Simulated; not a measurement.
The system is 1 ML Co on Mo(001), 1 substrate layers, relaxed.

The cell holds 4 atoms: 2 Mo and 2 Co. Cell: a = 6.294 Å, b = 4.450 Å, c = 15.369 Å, α = 90.0°, β = 90.0°, γ = 45.0°. Relaxed from a cell built as: pseudomorphic film on a typed substrate lattice, hard-sphere layer spacings, unrelaxed, 14 A of vacuum. Vacuum lies along c.

```xyz
4
Lattice="6.2937 0.0000 0.0000 3.1468 3.1468 0.0000 0.0000 0.0000 15.3691" Properties=species:S:1:pos:R:3
Mo    0.0000    0.0000    7.2219
Mo    3.1468    0.0000    7.2219
Co    1.5734    1.5734    8.1473
Co    4.7202    1.5734    8.1473
```

Method: LDA; plane-wave spin-polarised DFT, collinear, PAW, self-consistent single point; PAW set soft_1. Run with cutoff 420 eV, 5×10×1 k-mesh, Fermi-Dirac occupations, smearing width 0.1 eV, search for lower states off, initial order antiferro q=(1/2,1/2,0) +-, supercell matrix ([2, 0, 0], [1, 1, 0], [0, 0, 1]), start orbitals atoms, PAW set soft 1, starting moments 0 0 2 -2 μB. Functional: LDA. The program's own search for lower states was off in the run that this rests on.

Question: Predict the site moment.

Opposed moments of equal size cancel, so the cell has no net moment. Symmetry leaves 2 kinds of site among the 4 atoms, and equivalent atoms carry values of equal size. Of the site moment by atom, the largest in size is -0.642 μB, on Co4.

Site moment by atom:

```
atom  site moment (μB)
 Mo1             0.000
 Mo2             0.000
 Co3             0.642
 Co4            -0.642
```

[Logs and program files are shortened in this print: banners, set-up blocks, solver, clock and traceback lines can be left out without a mark of their own.]

Run time: 15 s on 4 threads of Intel Xeon Platinum 8488C (Sapphire Rapids), shared host (SCF, LDA, spin-polarised, CoMo, 4 atoms, k-mesh 5×10×1, cutoff 420 eV).

[Logs are printed without paths, hosts, clocks, repeated set-up lines and the standing remarks that a program may print on its own settings, such as how far it seeks lower states.]

[Hosts, paths, dates, database ids (printed as entryN), source tags and the programs' standing remarks are cut or masked in the printed files.]

[Where a cell is said to come from a database of computed structures, the database is the Materials Project.]
